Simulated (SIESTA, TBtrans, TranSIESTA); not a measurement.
# Green-function transport: Cr chain with an N atom bridging one bond, part 5 of 6

Wanted: T(E) and the current-voltage curve of Cr chain with an N atom bridging one bond. The current runs along the third cell vector; the first and last atoms are layers of the leads.

SIESTA 5.4.2, TranSIESTA 5.4.2 and TBtrans 5.4.2; LDA, numerical atomic orbitals (DZP), PseudoDojo norm-conserving files converted to PSML; Green functions with half-infinite leads (the session's first sound run).

So far, conductance (G₀): step 4 (T(E) at 0 V) 1.69.

### 8. Transmission and current under bias, bias 0.6 V

This step: LDA, numerical atomic orbitals (DZP), PseudoDojo norm-conserving files converted to PSML; open system by non-equilibrium Green functions (TBtrans 5.4.2).

The input, TBT.fdf:

```
TS.Voltage 0.6 eV
%block TBT.k
  1 0 0 0.0
  0 1 0 0.0
  0 0 1 0.0
%endblock TBT.k
%block TBT.Contour.line
  from -2.0125 eV to 2.0125 eV
  delta 0.025 eV
  method mid-rule
%endblock TBT.Contour.line
TBT.T.Bulk true
TBT.DOS.Gf true
TBT.T.Eig 3
TBT.Elecs.Eta 0.0001 eV
TBT.DOS.A true
TBT.Current.Orb true
%include DEV.fdf
```

Run with:

```bash
> OMP_NUM_THREADS=1 mpirun -n 4 tbtrans TBT.fdf > main.tbt0.6.out
```

What it wrote:

```text
[set-up: chosen lines alone; mixer, timer, moment and ruler lines and repeats of a warning are left out throughout]
                           *  WELCOME TO TBtrans  *
reinit: Reading from file TBT.fdf
reinit: System Label: DEV
tbt: Number of transport k-points = 1
tbt: Electronic temperature (reference)             =  300.0000 K
tbt: Voltage                                        =    0.6000 Volts
tbt:           >> Electrodes <<
tbt: >> Left
tbt:   Chemical shift                               =    0.300000 eV
tbt:   Electronic temperature                       =  300.000000 K
[...]
Left principal cell is perfect!
 Right principal cell is perfect!
Region (5): [A]-device
  [ 5 -- 9 ]
  [ 1 -- 4 ]
  [ 5 -- 8 ]
  [ 10 -- 13 ]
  [ 6 -- 9 ]
Region (2): [TRI] device region
tbt: [memory] sum of electrode and sparse: 1.190 MB
tbt: Estimated file size of DEV.TBT_UP.nc: 4.492 MB
[...]
Currents (ensure entire Fermi function window):
Left -> Right, V [V] / I [A]: 0.600000     V / 0.355847E-04 A
Left -> Right, V [V] / P [W]: 0.600000     V / -.135181E-04 W
[...]
tbt: Estimated file size of DEV.TBT_DN.nc: 4.492 MB
[...]
Currents (ensure entire Fermi function window):
Left -> Right, V [V] / I [A]: 0.600000     V / 0.169896E-04 A
Left -> Right, V [V] / P [W]: 0.600000     V / -.435411E-05 W
```

Elapsed: 5.1 s, on 4 MPI ranks of Arm Neoverse V1, shared host; peak memory 0.19 GiB.

Each spin; bias 0.6 V; set to 0 where a lead has no channel. The transmission by energy, zero at the mean Fermi level:

| energy (eV) | up | down |
| --- | --- | --- |
| -2.000 | 1.35 | 0 |
| -1.800 | 1.64 | 8.0e-4 |
| -1.600 | 1.77 | 1.1e-4 |
| -1.400 | 2.04 | 0.00103 |
| -1.200 | 2.78 | 0.00845 |
| -1.025 | 4.04 | 0.0256 |
| -1.000 | 4.01 | 0.0292 |
| -0.800 | 3.13 | 0.0747 |
| -0.600 | 3.21 | 0.162 |
| -0.400 | 2.70 | 0.310 |
| -0.200 | 2.73 | 0.520 |
| 0.000 | 0.965 | 0.752 |
| 0.200 | 0.928 | 0.930 |
| 0.400 | 0.862 | 0.998 |
| 0.600 | 0.805 | 0.973 |
| 0.800 | 0.856 | 0.877 |
| 1.000 | 0.861 | 2.03 |
| 1.200 | 0.739 | 2.32 |
| 1.400 | 1.33 | 2.46 |
| 1.500 | 1.37 | 2.47 |
| 1.600 | 1.38 | 2.46 |
| 1.800 | 1.36 | 2.39 |
| 2.000 | 1.33 | 1.54 |

The current is 52.6 μA for both spins, so I/V is 1.13 G0. TBtrans prints each spin apart.

### 9. The open system under bias, bias 0.9 V

This step: LDA, numerical atomic orbitals (DZP), PseudoDojo norm-conserving files converted to PSML; open system by non-equilibrium Green functions (TranSIESTA 5.4.2).

The bias moves on to 0.9 V from the last converged density.

The input, DEV.fdf:

```
SystemLabel DEV
NumberOfAtoms 13
NumberOfSpecies 2
%block ChemicalSpeciesLabel
  1 24 Cr
  2 7 N
%endblock ChemicalSpeciesLabel
LatticeConstant 1.0 Ang
%block LatticeVectors
  9.000000 0.000000 0.000000
  0.000000 9.000000 0.000000
  0.000000 0.000000 29.000000
%endblock LatticeVectors
AtomicCoordinatesFormat Ang
%block AtomicCoordinatesAndAtomicSpecies
  4.500000 4.500000 1.200000 1
  4.500000 4.500000 3.600000 1
  4.500000 4.500000 6.000000 1
  4.500000 4.500000 8.400000 1
  4.500000 4.500000 10.800000 1
  4.500000 4.500000 13.200000 1
  5.650218 4.500000 14.500000 2
  4.500000 4.500000 15.800000 1
  4.500000 4.500000 18.200000 1
  4.500000 4.500000 20.600000 1
  4.500000 4.500000 23.000000 1
  4.500000 4.500000 25.400000 1
  4.500000 4.500000 27.800000 1
%endblock AtomicCoordinatesAndAtomicSpecies
%block DM.InitSpin
  1 4.00
  2 4.00
  3 4.00
  4 4.00
  5 4.00
  6 4.00
  8 4.00
  9 4.00
  10 4.00
  11 4.00
  12 4.00
  13 4.00
%endblock DM.InitSpin
XC.Functional LDA
XC.Authors PW92
PAO.BasisSize DZP
PAO.EnergyShift 0.01 Ry
PAO.SplitNorm 0.15
Mesh.Cutoff 300 Ry
ElectronicTemperature 300 K
Spin polarized
MaxSCFIterations 120
SCF.MustConverge true
SCF.DM.Tolerance 0.002
SCF.H.Tolerance 0.03 eV
TS.SCF.DM.Tolerance 0.0001
TS.SCF.H.Tolerance 3.675e-04 Ry
SCF.Mixer.Method Pulay
SCF.Mixer.Weight 0.05
SCF.Mixer.History 4
WriteMullikenPop 1
%block kgrid.MonkhorstPack
  1 0 0 0.0
  0 1 0 0.0
  0 0 6 0.0
%endblock kgrid.MonkhorstPack
%block TS.Elecs
  Left
  Right
%endblock TS.Elecs
%block TS.Elec.Left
  HS ELEC.TSHS
  DM-init bulk
  chemical-potential Left
  semi-inf-direction -A3
  electrode-position 1
  bulk true
  Eta 0.0001 eV
  Out-of-core true
  tbt.Out-of-core false
%endblock TS.Elec.Left
%block TS.Elec.Right
  HS ELEC.TSHS
  DM-init bulk
  chemical-potential Right
  semi-inf-direction +A3
  electrode-position end -1
  bulk true
  Eta 0.0001 eV
  Out-of-core true
  tbt.Out-of-core false
%endblock TS.Elec.Right
%block TS.ChemPots
  Left
  Right
%endblock TS.ChemPots
%block TS.ChemPot.Left
  mu V/2
  contour.eq
    begin
      C-Left
      T-Left
    end
%endblock TS.ChemPot.Left
%block TS.Contour.C-Left
  part circle
  from -90.0 eV + V/2 to -10 kT + V/2
  points 40
  method g-legendre
%endblock TS.Contour.C-Left
%block TS.Contour.T-Left
  part tail
  from prev to inf
  points 10
  method g-fermi
%endblock TS.Contour.T-Left
%block TS.ChemPot.Right
  mu -V/2
  contour.eq
    begin
      C-Right
      T-Right
    end
%endblock TS.ChemPot.Right
%block TS.Contour.C-Right
  part circle
  from -90.0 eV - V/2 to -10 kT - V/2
  points 40
  method g-legendre
%endblock TS.Contour.C-Right
%block TS.Contour.T-Right
  part tail
  from prev to inf
  points 10
  method g-fermi
%endblock TS.Contour.T-Right
TS.Elecs.Neglect.Principal true
TS.Contours.Eq.Pole 2.5 eV
%block TS.Contours.nEq
  neq
%endblock TS.Contours.nEq
%block TS.Contour.nEq.neq
  part line
  from -|V|/2 - 5 kT to |V|/2 + 5 kT
  delta 0.02 eV
  method mid-rule
%endblock TS.Contour.nEq.neq
SaveElectrostaticPotential true
DM.UseSaveDM true
SolutionMethod transiesta
TS.Voltage 0.9 eV
TS.SCF.dQ.Converge false
TS.Contours.nEq.Eta 0.005 eV
```

Run with:

```bash
> OMP_NUM_THREADS=1 mpirun -n 4 siesta DEV.fdf > main.scf0.9.out
```

What it wrote:

```text
[...]
initatomlists: Number of atoms, orbitals, and projectors:     13   241   224
siesta: k-grid: Number of k-points = 4
ts: Voltage                                         =    0.9000 Volts
Attempting to read DM, EDM from TSDE file... Succeeded...
InitMesh: MESH = 96 x 96 x 320 = 2949120
[...]
iscf     Eharris(eV)        E_KS(eV)     FreeEng(eV)     dDmax    Ef(eV) dHmax(eV)
[...]
ts-scf:   27   -36287.822390   -36287.822776   -36287.822776  0.000242 -3.409985  0.001620
ts-q:    60.383    55.295     0.680    55.295     0.663  0.218E-01  0.578E+02
[...]
ts-q:    60.383    55.295     0.680    55.295     0.663  0.218E-01  0.578E+02
ts-scf:   30   -36287.822166   -36287.822219   -36287.822219  0.000020 -3.409985  0.001366
[...]
SCF Convergence by DM+H criterion
max |DM_out - DM_in|         :     0.0000201458
max |H_out - H_in|      (eV) :     0.0013663654
     Q(TS) - Q(dev)          :     0.0217947774
SCF cycle converged after 30 iterations
Total charge                  [Q]  :    115.41874     57.60306    173.02179
Excess charge                [dQ]  :  2.17948E-02
siesta:         Total =  -29255.337384
siesta:         Fermi =      -3.409985
dhscf: Vacuum level (max, mean) =    1.104136    0.218669 eV
Job completed
```

Run time: 37 s. Hardware: 4 MPI ranks; peak memory 1 GiB.

Electrostatic, mean over the points within 1.5 Å of the atoms' projections. Table of potential energy less that at 0 V, bias 0.9 V by z:

| z (Å) | potential energy less that at 0 V, bias 0.9 V (eV) |
| --- | --- |
| 0 | 0.450 |
| 1 | 0.440 |
| 2 | 0.431 |
| 3 | 0.422 |
| 4 | 0.415 |
| 5 | 0.409 |
| 6 | 0.408 |
| 7 | 0.416 |
| 8 | 0.433 |
| 9 | 0.419 |
| 10 | 0.331 |
| 11 | 0.239 |
| 12 | 0.207 |
| 13 | 0.161 |
| 14 | 0.176 |
| 15 | 0.156 |
| 16 | 0.0846 |
| 17 | -0.152 |
| 18 | -0.0729 |
| 19 | -0.282 |
| 20 | -0.487 |
| 21 | -0.475 |
| 22 | -0.436 |
| 23 | -0.416 |
| 24 | -0.413 |
| 25 | -0.418 |
| 26 | -0.425 |
| 27 | -0.434 |
| 28 | -0.443 |

The open region is not held to a fixed charge; it ends 0.022 electron over neutrality, which is small. Over a third of the bias falls in the electrode layers or within 2 Å of them; a longer scattering region was not tried.

### 10. Transmission and current under bias, bias 0.9 V

This step: LDA, numerical atomic orbitals (DZP), PseudoDojo norm-conserving files converted to PSML; open system by non-equilibrium Green functions (TBtrans 5.4.2).

Edit TBT.fdf of step 8 so:

```diff
@@ -1,2 +1,2 @@
-TS.Voltage 0.6 eV
+TS.Voltage 0.9 eV
 %block TBT.k
```

Run with:

```bash
> OMP_NUM_THREADS=1 mpirun -n 4 tbtrans TBT.fdf > main.tbt0.9.out
```

What it wrote:

```text
[set-up: chosen lines alone; mixer, timer, moment and ruler lines and repeats of a warning are left out throughout]
                           *  WELCOME TO TBtrans  *
reinit: Reading from file TBT.fdf
reinit: System Label: DEV
tbt: Number of transport k-points = 1
tbt: Electronic temperature (reference)             =  300.0000 K
tbt: Voltage                                        =    0.9000 Volts
tbt:           >> Electrodes <<
tbt: >> Left
tbt:   Chemical shift                               =    0.450000 eV
tbt:   Electronic temperature                       =  300.000000 K
[...]
Left principal cell is perfect!
 Right principal cell is perfect!
Region (5): [A]-device
  [ 5 -- 9 ]
  [ 1 -- 4 ]
  [ 5 -- 8 ]
  [ 10 -- 13 ]
  [ 6 -- 9 ]
Region (2): [TRI] device region
tbt: [memory] sum of electrode and sparse: 1.190 MB
tbt: Estimated file size of DEV.TBT_UP.nc: 4.492 MB
[...]
Currents (ensure entire Fermi function window):
Left -> Right, V [V] / I [A]: 0.900000     V / 0.454721E-04 A
Left -> Right, V [V] / P [W]: 0.900000     V / -.249735E-04 W
[...]
tbt: Estimated file size of DEV.TBT_DN.nc: 4.492 MB
[...]
Currents (ensure entire Fermi function window):
Left -> Right, V [V] / I [A]: 0.900000     V / 0.237755E-04 A
Left -> Right, V [V] / P [W]: 0.900000     V / -.837841E-05 W
```

Wall time 5 s (4 MPI ranks); peak memory 0.2 GiB.

Each spin; bias 0.9 V; set to 0 where a lead has no channel. The transmission by energy, zero at the mean Fermi level:

| energy (eV) | up | down |
| --- | --- | --- |
| -2.000 | 1.37 | 0 |
| -1.900 | 1.41 | 0 |
| -1.800 | 1.58 | 0 |
| -1.700 | 1.73 | 0 |
| -1.600 | 1.80 | 2.9e-4 |
| -1.500 | 1.87 | 7.7e-7 |
| -1.400 | 2.01 | 4.5e-4 |
| -1.300 | 2.25 | 0.00226 |
| -1.200 | 2.62 | 0.00606 |
| -1.100 | 3.15 | 0.0127 |
| -1.075 | 3.19 | 0.0149 |
| -1.000 | 2.30 | 0.0231 |
| -0.900 | 3.35 | 0.0388 |
| -0.800 | 2.94 | 0.0615 |
| -0.700 | 3.02 | 0.0935 |
| -0.600 | 2.55 | 0.137 |
| -0.500 | 2.58 | 0.196 |
| -0.400 | 2.60 | 0.272 |
| -0.300 | 2.48 | 0.366 |
| -0.200 | 0.946 | 0.477 |
| -0.100 | 0.959 | 0.598 |
| 0.000 | 0.974 | 0.719 |
| 0.100 | 0.975 | 0.830 |
| 0.200 | 0.958 | 0.918 |
| 0.300 | 0.925 | 0.971 |
| 0.400 | 0.895 | 0.995 |
| 0.500 | 0.879 | 0.998 |
| 0.575 | 1.33 | 0.989 |
| 0.600 | 1.33 | 0.984 |
| 0.700 | 0.846 | 0.957 |
| 0.800 | 0.850 | 0.918 |
| 0.900 | 0.851 | 0.859 |
| 1.000 | 0.847 | 0.722 |
| 1.100 | 0.835 | 2.34 |
| 1.200 | 0.802 | 2.33 |
| 1.300 | 0.712 | 2.36 |
| 1.400 | 0.301 | 2.41 |
| 1.500 | 1.25 | 2.45 |
| 1.600 | 1.33 | 2.46 |
| 1.700 | 1.36 | 2.47 |
| 1.800 | 1.36 | 2.51 |
| 1.900 | 1.36 | 1.59 |
| 2.000 | 1.34 | 1.55 |

The current is 69.2 μA for both spins, so I/V is 0.993 G0. TBtrans prints each spin apart.

### 11. The open system under bias, bias 1.2 V

This step: LDA, numerical atomic orbitals (DZP), PseudoDojo norm-conserving files converted to PSML; open system by non-equilibrium Green functions (TranSIESTA 5.4.2).

The bias moves on to 1.2 V from the last converged density.

Edit DEV.fdf of step 9 so:

```diff
@@ -150,3 +150,3 @@
 SolutionMethod transiesta
-TS.Voltage 0.9 eV
+TS.Voltage 1.2 eV
 TS.SCF.dQ.Converge false
```

Run with:

```bash
> OMP_NUM_THREADS=1 mpirun -n 4 siesta DEV.fdf > main.scf1.2.out
```

What it wrote:

```text
[...]
initatomlists: Number of atoms, orbitals, and projectors:     13   241   224
siesta: k-grid: Number of k-points = 4
ts: Voltage                                         =    1.2000 Volts
Attempting to read DM, EDM from TSDE file... Succeeded...
InitMesh: MESH = 96 x 96 x 320 = 2949120
[...]
iscf     Eharris(eV)        E_KS(eV)     FreeEng(eV)     dDmax    Ef(eV) dHmax(eV)
[...]
ts-scf:   22   -36287.391441   -36287.393915   -36287.393915  0.000231 -3.409985  0.002368
ts-q:    60.410    55.295     0.674    55.295     0.645  0.244E-01  0.578E+02
[...]
ts-q:    60.410    55.295     0.674    55.295     0.645  0.245E-01  0.578E+02
ts-scf:   25   -36287.390153   -36287.390211   -36287.390211  0.000085 -3.409985  0.002231
[...]
SCF Convergence by DM+H criterion
max |DM_out - DM_in|         :     0.0000848990
max |H_out - H_in|      (eV) :     0.0022314058
     Q(TS) - Q(dev)          :     0.0244530255
SCF cycle converged after 25 iterations
Total charge                  [Q]  :    115.42389     57.60056    173.02445
Excess charge                [dQ]  :  2.44530E-02
siesta:         Total =  -29254.905376
siesta:         Fermi =      -3.409985
dhscf: Vacuum level (max, mean) =    1.134236    0.230424 eV
Job completed
```

Elapsed: 33 s, on 4 MPI ranks; peak memory 1.1 GiB.

Electrostatic, mean over the points within 1.5 Å of the atoms' projections. Table of potential energy less that at 0 V, bias 1.2 V by z:

z (Å), potential energy less that at 0 V, bias 1.2 V (eV) and a bar from the least value:
```
        0      0.600 ##############################
        1      0.587 ##############################
        2      0.574 #############################
        3      0.562 #############################
        4      0.552 #############################
        5      0.545 #############################
        6      0.543 #############################
        7      0.553 #############################
        8      0.577 #############################
        9      0.564 #############################
       10      0.438 ##########################
       11      0.301 #######################
       12      0.279 ######################
       13      0.194 ####################
       14      0.216 #####################
       15      0.197 ####################
       16      0.098 ##################
       17     -0.201 ###########
       18     -0.140 ############
       19     -0.404 ######
       20     -0.642 
       21     -0.625 
       22     -0.572 ##
       23     -0.548 ##
       24     -0.546 ##
       25     -0.553 ##
       26     -0.564 ##
       27     -0.577 ##
       28     -0.591 #
```

The open region is not held to a fixed charge; it ends 0.025 electron over neutrality, which is small. Over a third of the bias falls in the electrode layers or within 2 Å of them; a longer scattering region was not tried.

### 12. Transmission and current under bias, bias 1.2 V

This step: LDA, numerical atomic orbitals (DZP), PseudoDojo norm-conserving files converted to PSML; open system by non-equilibrium Green functions (TBtrans 5.4.2).

Edit TBT.fdf of step 10 so:

```diff
@@ -1,2 +1,2 @@
-TS.Voltage 0.9 eV
+TS.Voltage 1.2 eV
 %block TBT.k
```

Run with:

```bash
> OMP_NUM_THREADS=1 mpirun -n 4 tbtrans TBT.fdf > main.tbt1.2.out
```

What it wrote:

```text
[set-up: chosen lines alone; mixer, timer, moment and ruler lines and repeats of a warning are left out throughout]
                           *  WELCOME TO TBtrans  *
reinit: Reading from file TBT.fdf
reinit: System Label: DEV
tbt: Number of transport k-points = 1
tbt: Electronic temperature (reference)             =  300.0000 K
tbt: Voltage                                        =    1.2000 Volts
tbt:           >> Electrodes <<
tbt: >> Left
tbt:   Chemical shift                               =    0.600000 eV
tbt:   Electronic temperature                       =  300.000000 K
[...]
Left principal cell is perfect!
 Right principal cell is perfect!
Region (5): [A]-device
  [ 5 -- 9 ]
  [ 1 -- 4 ]
  [ 5 -- 8 ]
  [ 10 -- 13 ]
  [ 6 -- 9 ]
Region (2): [TRI] device region
tbt: [memory] sum of electrode and sparse: 1.190 MB
tbt: Estimated file size of DEV.TBT_UP.nc: 4.492 MB
[...]
Currents (ensure entire Fermi function window):
Left -> Right, V [V] / I [A]:  1.20000     V / 0.606945E-04 A
Left -> Right, V [V] / P [W]:  1.20000     V / -.386364E-04 W
[...]
tbt: Estimated file size of DEV.TBT_DN.nc: 4.492 MB
[...]
Currents (ensure entire Fermi function window):
Left -> Right, V [V] / I [A]:  1.20000     V / 0.299904E-04 A
Left -> Right, V [V] / P [W]:  1.20000     V / -.130639E-04 W
```

It took 5.1 s on 4 MPI ranks; peak memory 0.2 GiB.

Each spin; bias 1.2 V; set to 0 where a lead has no channel. The transmission by energy, zero at the mean Fermi level:

| energy (eV) | up | down |
| --- | --- | --- |
| -2.000 | 1.43 | 0 |
| -1.800 | 1.45 | 0 |
| -1.600 | 1.90 | 0 |
| -1.400 | 2.00 | 1.8e-4 |
| -1.200 | 2.51 | 0.00489 |
| -1.100 | 2.97 | 0.0108 |
| -1.000 | 2.45 | 0.0201 |
| -0.900 | 2.84 | 0.0342 |
| -0.800 | 2.01 | 0.0546 |
| -0.750 | 2.56 | 0.0678 |
| -0.600 | 2.40 | 0.124 |
| -0.400 | 1.63 | 0.250 |
| -0.200 | 0.932 | 0.451 |
| 0.000 | 0.980 | 0.709 |
| 0.200 | 0.960 | 0.909 |
| 0.400 | 1.52 | 0.993 |
| 0.600 | 1.71 | 0.987 |
| 0.650 | 1.72 | 0.976 |
| 0.800 | 1.28 | 0.930 |
| 1.000 | 0.843 | 0.821 |
| 1.200 | 0.812 | 1.38 |
| 1.400 | 0.665 | 2.32 |
| 1.600 | 1.10 | 2.41 |
| 1.625 | 1.17 | 2.41 |
| 1.800 | 1.33 | 1.60 |
| 2.000 | 1.32 | 1.55 |

The current is 90.7 μA for both spins, so I/V is 0.975 G0. TBtrans prints each spin apart.

### 13. The series together

The runs compared:

| bias (V) | current (A, both spins) |
| --- | --- |
| 0.3 | 3.45e-5 |
| 0.6 | 5.26e-5 |
| 0.9 | 6.92e-5 |
| 1.2 | 9.07e-5 |

The runs together, line up. Transmission, up against energy, zero at the mean Fermi level:

| energy (eV) | 0.3 | 0.6 | 0.9 | 1.2 |
| --- | --- | --- | --- | --- |
| -2.000 | 1.54 | 1.35 | 1.37 | 1.43 |
| -1.800 | 1.69 | 1.64 | 1.58 | 1.45 |
| -1.600 | 1.80 | 1.77 | 1.80 | 1.90 |
| -1.400 | 2.23 | 2.04 | 2.01 | 2.00 |
| -1.200 | 3.85 | 2.78 | 2.62 | 2.51 |
| -1.100 | 4.49 | 3.37 | 3.15 | 2.97 |
| -1.075 | 4.62 | 3.29 | 3.19 | 2.89 |
| -1.025 | 4.77 | 4.04 | 2.88 | 2.00 |
| -1.000 | 4.77 | 4.01 | 2.30 | 2.45 |
| -0.900 | 4.41 | 3.53 | 3.35 | 2.84 |
| -0.800 | 3.20 | 3.13 | 2.94 | 2.01 |
| -0.600 | 3.40 | 3.21 | 2.55 | 2.40 |
| -0.400 | 3.61 | 2.70 | 2.60 | 1.63 |
| -0.200 | 2.85 | 2.73 | 0.946 | 0.932 |
| 0.000 | 2.61 | 0.965 | 0.974 | 0.980 |
| 0.200 | 0.879 | 0.928 | 0.958 | 0.960 |
| 0.400 | 0.804 | 0.862 | 0.895 | 1.52 |
| 0.600 | 0.781 | 0.805 | 1.33 | 1.71 |
| 0.800 | 0.815 | 0.856 | 0.850 | 1.28 |
| 1.000 | 0.880 | 0.861 | 0.847 | 0.843 |
| 1.200 | 1.24 | 0.739 | 0.802 | 0.812 |
| 1.400 | 1.33 | 1.33 | 0.301 | 0.665 |
| 1.600 | 1.33 | 1.38 | 1.33 | 1.10 |
| 1.800 | 1.31 | 1.36 | 1.36 | 1.33 |
| 2.000 | 1.28 | 1.33 | 1.34 | 1.32 |

### 14. The I-V curve

This step: LDA, numerical atomic orbitals (DZP), PseudoDojo norm-conserving files converted to PSML; open system by non-equilibrium Green functions (SIESTA post-processed).

The currents of all voltages are gathered, beside the estimate that a fixed zero-bias T(E) would give.

Table of current through one cell, both spins by bias:

| bias (V) | self-consistent (μA) | from the zero-bias transmission (μA) |
| --- | --- | --- |
| 0.000 | 0 | 0 |
| 0.300 | 34.5 | 38.6 |
| 0.600 | 52.6 | 74.6 |
| 0.900 | 69.2 | 109 |
| 1.200 | 90.7 | 142 |

(Continued in part 6 of 6.)

[Logs are printed without paths, hosts, clocks, repeated set-up lines and the standing remarks that a program may print on its own settings, such as how far it seeks lower states.]

[Hosts, paths, dates, database ids (printed as entryN), source tags and the programs' standing remarks are cut or masked in the printed files.]

[The hand estimate by Mott's formula is printed only where it lies within 25 % of the full integral.]
